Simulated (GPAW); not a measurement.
Records of electronic-structure calculations.

## honeycomb SbBi monolayer: work function by functional and basis

The cell holds 2 atoms: 1 Bi and 1 Sb. Cell: a = 4.232 Å, b = 4.232 Å, c = 15.680 Å, α = 90.0°, β = 90.0°, γ = 120.0°. Vacuum lies along c.

```xyz
2
Lattice="4.2316 0.0000 0.0000 -2.1158 3.6646 0.0000 0.0000 0.0000 15.6802" Properties=species:S:1:pos:R:3
Bi    2.1158    1.2215    7.0000
Sb    0.0000    2.4431    8.6802
```

```
method                                                                              : GPAW, PAW setups; slab in vacuum (and 2 further levels or steps)
program                                                                             : GPAW 26.7.0
settings of one run                                                                 : mode pw, cutoff 400 eV, PBE, k mesh (9, 9), fermi-dirac smearing, smearing width 0.05 eV, nbands 160, dipole on, probe 4.8 Å, vac 7 Å
cost                                                                                : 10 runs, 5.7 min in all on 1 thread of Arm Neoverse V1, shared host (the runs of this entry)
notes                                                                               : The levels nearest the Fermi level on the mesh lie 1.00 eV apart, so the slab is gapped there: the smearing puts the Fermi level inside the gap, and from either face the ionisation energy is the work function plus 0.51 eV. Both are Kohn-Sham levels on the mesh, and semilocal gaps are too small, so the affinity tends to come out too large and the ionisation energy too small. Work functions of a gapped slab move with the place of the Fermi level in the gap; over the runs without a planted fault the highest filled level on the mesh lies 4.62 (lcao) to 5.09 eV (vdW-DF2) under the upper vacuum level. The relaxation of atoms and cell ran in a fully periodic cell without the dipole layer, so the atoms of this polar layer felt a small spurious field. The layer’s cell and atoms come from the relaxation; spin-orbit coupling and temperature are left out.
work function, upper and lower face (Fermi level placed in the gap by the smearing) : 4.295 and 3.739 eV
ionisation energy from the upper face (highest filled level on the mesh)            : 4.81 eV
electron affinity from the upper face (lowest empty Kohn-Sham level on the mesh)    : 3.80 eV
dipole along the normal                                                             : -0.0478 e Å
```

With plane waves and PBE the ionisation energy from the upper face is 4.81 eV and the Kohn-Sham electron affinity 3.80 eV. The two faces differ by 0.56 eV, the step that the slab's dipole makes (e p/(ε0 A) gives 0.56 eV), so the dipole layer is needed.

[Logs are printed without paths, hosts, clocks, repeated set-up lines and the standing remarks that a program may print on its own settings, such as how far it seeks lower states.]

[Hosts, paths, dates, database ids (printed as entryN), source tags and the programs' standing remarks are cut or masked in the printed files.]
